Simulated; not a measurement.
# Simulated STM of 1T-GeS2, 3 layers, AA, part 2 of 3

What would an STM show on 1T-GeS2, 3 layers, AA at several biases?

Plane-wave DFT, PBE-D3(BJ), built-in PAW (the session's first sound run).

So far. Step 2 (Relaxing the slab): The lattice constant a goes from 3.450 to 3.415 Å.

## Step 3: Images and spectra

This step: plane-wave DFT, PBE-D3(BJ), built-in PAW; Tersoff-Hamann images.

In the Tersoff-Hamann model the current follows the density of the states between the Fermi level and the bias, at the tip's place. That density is a faint tail, so the mesh is dense, empty bands are added and converged tightly, and narrow windows give the spectrum.

The cell differs from the one that the last finished run ended in (c 53.767 → 31.305 Å).

input.yaml

```yaml
crystal:
  lattice:
    - [3.4149817376, 0.0, 0.0]
    - [-1.7074908688, 2.9574609382, 0.0]
    - [0.0, 0.0, 31.3049739697]
  atoms:
    - { symbol: S, position: [0.6666666667, 0.3333333333, 0.2715223468] }
    - { symbol: Ge, position: [0.0, 0.0, 0.3161633622] }
    - { symbol: S, position: [0.3333333333, 0.6666666667, 0.3607373731] }
    - { symbol: S, position: [0.6666666667, 0.3333333333, 0.4554441521] }
    - { symbol: Ge, position: [0.0, 0.0, 0.5] }
    - { symbol: S, position: [0.3333333333, 0.6666666667, 0.5445558479] }
    - { symbol: S, position: [0.6666666667, 0.3333333333, 0.6392626269] }
    - { symbol: Ge, position: [0.0, 0.0, 0.6838366378] }
    - { symbol: S, position: [0.3333333333, 0.6666666667, 0.7284776532] }
kpoints:
  mp_grid: { grid: [24, 24, 1] }
hamiltonian:
  xc: pbe
  dispersion: d3bj
scf:
  occupations: { method: fermi_dirac, width: 0.05 }
  convergence: { dr2_threshold: 1.0e-09 }
  n_extra_bands: 16
efield:
  axis: 3
  dipole_correction: true
  ramp_position: 0.97
  ramp_width: 0.06
output:
  band_densities:
    - { e_range: [-0.8, 0] }
    - { e_range: [-2.0, 0] }
    - { e_range: [-3.0, 0] }
    - { e_range: [0, 0.8] }
    - { e_range: [0, 2.0] }
    - { e_range: [0, 3.0] }
    - { e_range: [-3.0, -2.8] }
    - { e_range: [-2.8, -2.6] }
    - { e_range: [-2.6, -2.4] }
    - { e_range: [-2.4, -2.2] }
    - { e_range: [-2.2, -2.0] }
    - { e_range: [-2.0, -1.8] }
    - { e_range: [-1.8, -1.6] }
    - { e_range: [-1.6, -1.4] }
    - { e_range: [-1.4, -1.2] }
    - { e_range: [-1.2, -1.0] }
    - { e_range: [-1.0, -0.8] }
    - { e_range: [-0.8, -0.6] }
    - { e_range: [-0.6, -0.4] }
    - { e_range: [-0.4, -0.2] }
    - { e_range: [-0.2, 0.0] }
    - { e_range: [0.0, 0.2] }
    - { e_range: [0.2, 0.4] }
    - { e_range: [0.4, 0.6] }
    - { e_range: [0.6, 0.8] }
    - { e_range: [0.8, 1.0] }
    - { e_range: [1.0, 1.2] }
    - { e_range: [1.2, 1.4] }
    - { e_range: [1.4, 1.6] }
    - { e_range: [1.6, 1.8] }
    - { e_range: [1.8, 2.0] }
    - { e_range: [2.0, 2.2] }
    - { e_range: [2.2, 2.4] }
    - { e_range: [2.4, 2.6] }
    - { e_range: [2.6, 2.8] }
    - { e_range: [2.8, 3.0] }
  band_residual_tolerance: 0.0001
  dos: { projected: true, e_range: [-5, 4] }
  write_potential: true
  write_density: true
  volumetric_format: npy
```

On the command line:

```console
$ dft run input.yaml --threads 2 --pin off --max-ram 3072MiB --backend cpu --events-out ev --progress --plain --runs-dir out
```

Numbers of over 12 decimals in the logs are rounded to 6 here.

Log:

```text
[...]
Crystal: 9 atoms, lattice volume = 316.170 Å³
Basis set: ecut = 420 eV, 6165 PW (Γ)
Bands: 55, of which v1, the nominal top of the filled ones, is band 39 counted from 1 (38 counted from 0)
Symmetry: 6 space group operations
k-points: 61 of 576 (time reversal used)
[...]
SCF iter   1: F=—  HF=-18301.634004 eV  |F-HF|=—  |Δ(HF+E_count)|=         —  Δρ=1.61e-3  dr2=3.30e-2  ethr=1.77e-3  p=0.000 e·Å  D=6.94e-14 V/Å  ΔV_dip=-0.00 eV  dr2_dipole=1.47e-10  V_vac-E_F(+/−)=5.90/5.90 eV  ⟨swp⟩=7.1  Hψ=15426  notcnv=0  defer=236
efield: sawtooth ramp at fractional position 0.9700 (set: `efield.ramp_position`, or a place that a band, a saddle search or an elastic batch's reference lends), width 0.0600; the density the first Hamiltonian is built on has a dipole p = 0.000 e·Å; the dipole correction subtracts the counter field D = 6.94e-14 V/Å, which shifts the + side's vacuum level by -0.00 eV against the − side's; the planar-averaged density in the ramp window peaks in size at 2.1e-5 e/Å³
[...]
SCF iter   2: F=—  HF=-18301.637720 eV  |F-HF|=—  |Δ(HF+E_count)|=   3.72e-3  Δρ=1.34e-3  dr2=3.77e-2  ethr=4.24e-5  p=-0.000 e·Å  D=-2.48e-6 V/Å  ΔV_dip=0.00 eV  dr2_dipole=8.39e-10  V_vac-E_F(+/−)=6.13/6.13 eV  ⟨swp⟩=2.6  Hψ=6341  notcnv=0  defer=557
[...]
SCF iter  12: F=-18301.635144 eV  HF=-18301.635144 eV  |F-HF|=7.64e-11  |Δ(HF+E_count)|=  5.64e-10  Δρ=2.00e-7  dr2=3.06e-10  ethr=1.28e-12  p=0.000 e·Å  D=2.09e-8 V/Å  ΔV_dip=-0.00 eV  dr2_dipole=6.51e-14  V_vac-E_F(+/−)=6.00/6.00 eV  ⟨swp⟩=17.1  Hψ=16946  notcnv=0
SCF 1 converged in 12 iterations: F = -18301.635144 eV  dr2 = 3.06e-10
[...]
WARN: The output density's exchange-correlation potential varies sharply where the density is thin. Do not read a vacuum level from v_tot or v_xc, or from such a field of the output density. On a cell that repeats whose density bears no net charge and no dipole along the vacuum's axis use v_es (v_loc + v_h of the components); under efield.dipole_correction with no amplitude use v_es + v_field, which holds any externa [...]
SCF converged after 12 iterations
Free energy (F): -18301.635144 eV
[...]
Internal energy: -18301.635064 eV  (E = F + TS)
E sigma→0 (E₀):  -18301.635104 eV
Entropy (-TS):   -0.000081 eV (-0.009 meV/atom)
Fermi energy:    1.250563 eV
Dipole field:    D = -0.000000 V/Å  (p = -0.000000 e·Å, saw-weighted, corrected)
Work function:   Φ+ = 6.0023 eV   Φ− = 6.0022 eV
Levels:          The Fermi level and band energies are counted from a zero that moves with the ramp; work functions are not
[...]
--- Band table (eV; the first three rows and the last of 61) ---
  k-point 0: bands = [... 35 lower, 0.6516, 0.6516, 0.6776, 0.6776, 2.9767, 3.3582, 3.7189, 4.9041, ... 12 higher]
  k-point 1: bands = [... 35 lower, 0.6157, 0.6615, 0.7170, 0.7440, 3.1342, 3.4629, 3.7699, 5.0385, ... 12 higher]
  k-point 2: bands = [... 35 lower, 0.5411, 0.7400, 0.8016, 0.8349, 3.4512, 3.6509, 3.8232, 5.2939, ... 12 higher]
  k-point 60: bands = [... 35 lower, -0.1881, -0.1881, 0.1876, 0.1876, 2.5286, 2.9196, 3.3141, 6.3922, ... 12 higher]
--- Band densities, each state counted as filled ---
  window                                       electrons  max residual (eV)  cut levels
  e_range: [-0.8, 0]                            2.677083             3.8e-6           0
  e_range: [-2, 0]                             12.923611             4.0e-6           0
  e_range: [-3, 0]                             17.375000             4.0e-6           0
  e_range: [0, 0.8]                             0.656250             5.0e-5           0
  e_range: [0, 2]                               4.298611             5.0e-5           0
  e_range: [0, 3]                               6.000000             5.0e-5           0
  e_range: [-3, -2.8]                           1.020833             2.1e-6           0
  e_range: [-2.8, -2.6]                         0.989583             2.5e-6           0
  e_range: [-2.6, -2.4]                         0.604167             2.4e-6           0
  e_range: [-2.4, -2.2]                         0.711806             1.8e-6           0
  e_range: [-2.2, -2]                           1.125000             3.5e-6           0
  e_range: [-2, -1.8]                           0.847222             2.1e-6           0
  e_range: [-1.8, -1.6]                         1.472222             1.9e-6           0
  e_range: [-1.6, -1.4]                         1.513889             3.7e-6           0
  e_range: [-1.4, -1.2]                         1.937500             3.9e-6           0
  e_range: [-1.2, -1]                           2.076389             4.0e-6           0
  e_range: [-1, -0.8]                           2.399306             3.8e-6           0
  e_range: [-0.8, -0.6]                         1.496528             3.7e-6           0
  e_range: [-0.6, -0.4]                         1.138889             3.8e-6           0
  e_range: [-0.4, -0.2]                         0.041667             3.6e-6           0
  e_range: [-0.2, 0]                            0.000000                  -           0
  e_range: [0, 0.2]                             0.000000                  -           0
  e_range: [0.2, 0.4]                           0.041667             1.6e-5           0
  e_range: [0.4, 0.6]                           0.322917             5.0e-5           0
  e_range: [0.6, 0.8]                           0.291667             3.6e-6           0
  e_range: [0.8, 1]                             0.354167             4.1e-5           0
  e_range: [1, 1.2]                             0.479167             4.9e-5           0
  e_range: [1.2, 1.4]                           0.611111             3.8e-5           0
  e_range: [1.4, 1.6]                           0.687500             4.9e-5           0
  e_range: [1.6, 1.8]                           0.843750             4.4e-5           0
  e_range: [1.8, 2]                             0.666667             4.3e-5           0
  e_range: [2, 2.2]                             0.718750             3.6e-5           0
  e_range: [2.2, 2.4]                           0.583333             4.6e-5           0
  e_range: [2.4, 2.6]                           0.399306             4.5e-5           0
  e_range: [2.6, 2.8]                           0.000000                  -           0
  e_range: [2.8, 3]                             0.000000                  -           0
```

It took 79 s on 2 threads of Arm Neoverse V2, shared host; peak memory 1.3 GiB.

In the SCF lines HF is the Harris–Foulkes energy and dr2 the Hartree energy of the density residual, in eV; the loop may stop once dr2 is under the threshold and the program's other checks hold. Hψ counts applications of the Hamiltonian.

Numbers from this step:

| Quantity | Value |
| --- | --- |
| dipole along the normal | -4.41e-7 e·Å |
| decay constant at -0.8 V | 1.370 Å⁻¹ |
| decay constant at -2 V | 1.482 Å⁻¹ |
| decay constant at -3 V | 1.490 Å⁻¹ |
| decay constant at +0.8 V | 1.548 Å⁻¹ |
| decay constant at +2 V | 1.365 Å⁻¹ |
| decay constant at +3 V | 1.064 Å⁻¹ |

Tip height over the top atom over a1 and a2. Constant current at the density 2.420e-05 e/Å^3, sample bias +0.8 V.

Ten even steps from '0' (2.27 Å) to '9' (2.68 Å):
```
001123445566665544321100
011233444555554443321100
112233344444444333221111
223333333333333333322222
333333332222333333333333
444333222222233344444444
544433221122334445555555
554432211122344556666666
655432211223455666777766
665432222234566777777777
665432222345667788888877
665433233456678889998887
665433334566788999999887
654433344567889999999887
654333345677899999999877
544333445678899999998876
543333456678999999998766
433233456778999999987765
322223456778999999877654
211123456778899988776543
111123456778888887765432
000123456677888776654321
000123456677777766543210
000123455666666655432100
```
Columns: a1 from 0 to 0.958; rows upwards: a2 from 0 to 0.958.

Tip height over the top atom over a1 and a2. Constant current at the density 2.476e-07 e/Å^3, sample bias +0.8 V.

Ten even steps from '_' (3.79 Å) to '@' (4.20 Å):
```
....::::::----======++++++++======----::::::....
..::::::::--------==========--------::::::::....
::::::::::::::----------------::::::::::::::::::
::::::::::::::::::::::::::::::::::::::::::::::::
------::::::................::::::--------------
==----::::....__________....::::----============
====----::..____________..::----====++++++++++++
++==----::..__________..::----==++++**********++
++====--::..________..::--====++****########****
++++==--::..______..::--==++++**##############**
**++==--::..____..::--==++****##%%%%%%%%%%%%##**
**++==--::......::--==++**####%%%%%%@@%%%%%%####
**++==--::....::--==++**####%%%%@@@@@@@@%%%%####
++==----::::::----==++**##%%@@@@@@@@@@@@@@%%##**
++==--::::::::--==++**##%%%%@@@@@@@@@@@@%%%%##**
++==--::::::--==++**##%%%%@@@@@@@@@@@@@@%%%%##**
==----::::----==++**##%%%%@@@@@@@@@@@@%%%%##**++
==--::::::--==++**####%%@@@@@@@@@@@@@@%%####**++
--::::::::--==++**####%%%%@@@@@@@@%%%%####**++==
::::::::::--==++**####%%%%%%@@%%%%%%####**++==--
::::::::::--==++**####%%%%%%%%%%%%####**++==--::
......::::--==++****##############****++==--::::
......::::--==++++******####******++++==--::::..
......::::--====++++++******++++++====--::::....
```
Columns: a1 from 0 to 0.958; rows upwards: a2 from 0 to 0.958.

Tip height over the top atom over a1 and a2. Constant current at the density 6.393e-05 e/Å^3, sample bias -0.8 V.

Ten even steps from '0' (2.17 Å) to '9' (2.70 Å):
```
223445667777777766544322
234456677888887766544322
344567788888888776544322
345677889999988776543333
456778899999988776543333
566788999999988766543334
567889999999988765443344
677899999999987765433345
678899999999887654333345
678899999998876543323345
678899999988766533223356
678899999887665432123456
678888888876654321123456
677888887766543110113456
677777777655431000013455
666777666543321000123345
566666655433210000123345
555555544332111011123344
444444443322221122223344
344433333333333333333333
333333333333444433333333
222233344445555544443332
222233445556666555443322
222334556666666665543322
```
Columns: a1 from 0 to 0.958; rows upwards: a2 from 0 to 0.958.

Tip height over the top atom over a1 and a2. Constant current at the density 7.433e-06 e/Å^3, sample bias -2 V.

Ten even steps from '_' (3.91 Å) to '@' (4.10 Å):
```
....::::----==++++************++++==----::::....
..::::--====++****##########****++====--::::....
::::--====++**######%%%%######**++====--::::....
::--====++**##%%%%%%%%%%%%%%##**++====--::::..::
----==++**##%%%%@@@@@@@@%%%%##**++==----::::::::
--==++**##%%%%@@@@@@@@@@%%%%##**++==--::::::::::
==++**##%%%%@@@@@@@@@@@@%%%%##**++==--::::::::--
==++**##%%@@@@@@@@@@@@@@%%##**++==--::::::::::--
==**####%%@@@@@@@@@@@@%%####**==----::....::----
++**##%%%%@@@@@@@@@@%%%%##**++==--::......::--==
++**##%%%%@@@@@@@@%%%%##**++==--::........::--==
++**####%%%%%%%%%%####**++==--::..........::--==
++**####%%%%%%%%####**++==--::....____....::--==
++****##########****++==--::..__________..::--==
==++************++====--::..____________..::--==
==++++++++++++++==----::....__________....::----
================----::....____________....::----
----======------::::......__________......::::--
------------::::::..........____..........::::::
::::::::::::::::::......................::::::::
::::::::::::::::::::::::::::::::::::::::::::::::
..........::::::::------------------::::::::....
........::::::------============------::::::....
......::::----======++++++++++======----::::....
```
Columns: a1 from 0 to 0.958; rows upwards: a2 from 0 to 0.958.

Density over a1 and a2. Constant height 4 Å over the top atom, sample bias +3 V.

Ten even steps from '_' (9.05 × 1e-6 e/Å³) to '@' (9.24 × 1e-6 e/Å³):
```
____..::--++**####%%%%%%%%%%%%####**++--::..____
__..::--==++**####%%%%%%%%%%####**++==--::..____
..::--==++****################****++==--::......
----==++**************************++==----::::::
==++++************++++************++++==--------
++************++++++++++************++++======++
**######****++++====++++****######******++++****
########****++======++****##############**######
%%%%%%##**++++====++++**##%%%%%%%%%%%%####%%%%%%
@@%%%%##**++++++++++**##%%%%@@@@@@%%%%%%%%%%@@@@
@@%%%%##****++++****##%%%%@@@@@@@@@@@@@@@@@@@@@@
@@%%%%##**********##%%%%@@@@@@@@@@@@@@@@@@@@@@@@
@@%%%%##********##%%%%@@@@@@@@@@@@@@@@@@@@@@@@@@
@@%%####******####%%@@@@@@@@@@@@@@@@@@@@@@@@@@@@
%%####********####%%@@@@@@@@@@@@@@@@@@@@@@@@@@@@
####**********####%%@@@@@@@@@@@@@@@@@@@@@@@@@@%%
****++++++++****##%%%%@@@@@@@@@@@@@@@@@@@@%%%%##
++++======++++**##%%%%@@@@@@@@@@@@@@@@@@%%%%##**
==--------==++**####%%@@@@@@@@@@@@@@@@%%####**++
--::::::----==++**##%%@@@@@@@@@@@@@@%%##**++==--
........::--==++##%%%%@@@@@@@@@@@@%%%%##++==--::
______..::--==**##%%@@@@@@@@@@@@@@%%##**==--::..
______..::--++**##%%@@@@@@@@@@@@%%##**++--::..__
______..--==++**##%%@@@@@@@@@@%%##**++==--..____
```
Columns: a1 from 0 to 0.958; rows upwards: a2 from 0 to 0.958.

The local density of states 4 A over the top atom by energy, zero at the Fermi level of the run, which the smearing sets inside the gap; values in e/(Å³ eV):

| energy (eV) | mean over the cell | over S (atom 9) | over Ge (atom 8) |
| --- | --- | --- | --- |
| -2.90 | 6.0e-7 | 8.4e-7 | 4.1e-7 |
| -2.70 | 1.0e-6 | 1.4e-6 | 7.0e-7 |
| -2.30 | 1.3e-6 | 1.5e-6 | 1.1e-6 |
| -2.10 | 2.5e-6 | 3.0e-6 | 2.1e-6 |
| -1.70 | 5.0e-6 | 6.6e-6 | 4.2e-6 |
| -1.50 | 4.9e-6 | 6.4e-6 | 4.0e-6 |
| -1.30 | 8.1e-6 | 1.2e-5 | 6.6e-6 |
| -0.90 | 5.7e-6 | 9.0e-6 | 4.5e-6 |
| -0.70 | 4.1e-6 | 5.1e-6 | 3.8e-6 |
| -0.50 | 1.3e-6 | 1.6e-6 | 1.2e-6 |
| -0.10 | 0 | 0 | 0 |
| 0.10 | 0 | 0 | 0 |
| 0.50 | 6.2e-7 | 2.9e-7 | 3.9e-7 |
| 0.70 | 5.4e-7 | 3.2e-7 | 3.2e-7 |
| 0.90 | 7.0e-7 | 4.3e-7 | 4.5e-7 |
| 1.30 | 1.0e-6 | 5.5e-7 | 1.1e-6 |
| 1.50 | 1.3e-6 | 6.1e-7 | 1.5e-6 |
| 1.70 | 2.0e-6 | 1.1e-6 | 3.0e-6 |
| 2.10 | 5.4e-6 | 5.7e-6 | 5.5e-6 |
| 2.30 | 1.5e-5 | 1.7e-5 | 1.4e-5 |
| 2.70 | 0 | 0 | 0 |
| 2.90 | 0 | 0 | 0 |

States from -0.8 to 0 eV. Planar mean of the window's density against height over the top atom:

| height over the top atom (Å) | planar mean of the window's density (e/Å³) |
| --- | --- |
| 1.50 | 0.00106 |
| 1.75 | 5.1e-4 |
| 2.00 | 2.5e-4 |
| 2.25 | 1.3e-4 |
| 2.50 | 6.4e-5 |
| 2.75 | 3.3e-5 |
| 3.00 | 1.7e-5 |
| 3.25 | 8.4e-6 |
| 3.50 | 4.3e-6 |
| 3.75 | 2.2e-6 |
| 4.00 | 1.1e-6 |
| 4.25 | 5.5e-7 |
| 4.50 | 2.7e-7 |
| 4.75 | 1.4e-7 |
| 5.00 | 6.9e-8 |
| 5.25 | 3.5e-8 |
| 5.50 | 1.7e-8 |
| 5.75 | 8.8e-9 |
| 6.00 | 4.4e-9 |
| 6.25 | 2.2e-9 |
| 6.50 | 1.1e-9 |
| 6.75 | 5.6e-10 |

Projected DOS per atom over height of the atomic layer and energy from the Fermi level. Layers: S Ge S S Ge S S Ge S from below.

Ten even steps from '_' (0.00 states/eV) to '@' (1.80 states/eV), each cell a mean:
```
__________________
__________________
__________________
__..____..____..__
..::....::....::..
::::::..::..::::::
........::........
__..__......__..__
__________________
__________________
..__....__....__..
##__##%%__%%##__##
@@__@@%%__%%@@__@@
##__****__****__##
==__--==__==--__==
::..::--..--::..::
--..----..----..--
++--++--::--++--++
--::--==::==--::--
::::::::::::::::::
::..::::..::::..::
..................
```
Columns: height of the atomic layer (Å) from 8.5 to 22.8 (not evenly spaced); rows upwards: energy from the Fermi level (eV) from -4.97 to 3.92.

(Part 2 of 3 ends here.)

[Logs are printed without paths, hosts, clocks, repeated set-up lines and the standing remarks that a program may print on its own settings, such as how far it seeks lower states.]

[Hosts, paths, dates, database ids (printed as entryN), source tags and the programs' standing remarks are cut or masked in the printed files.]
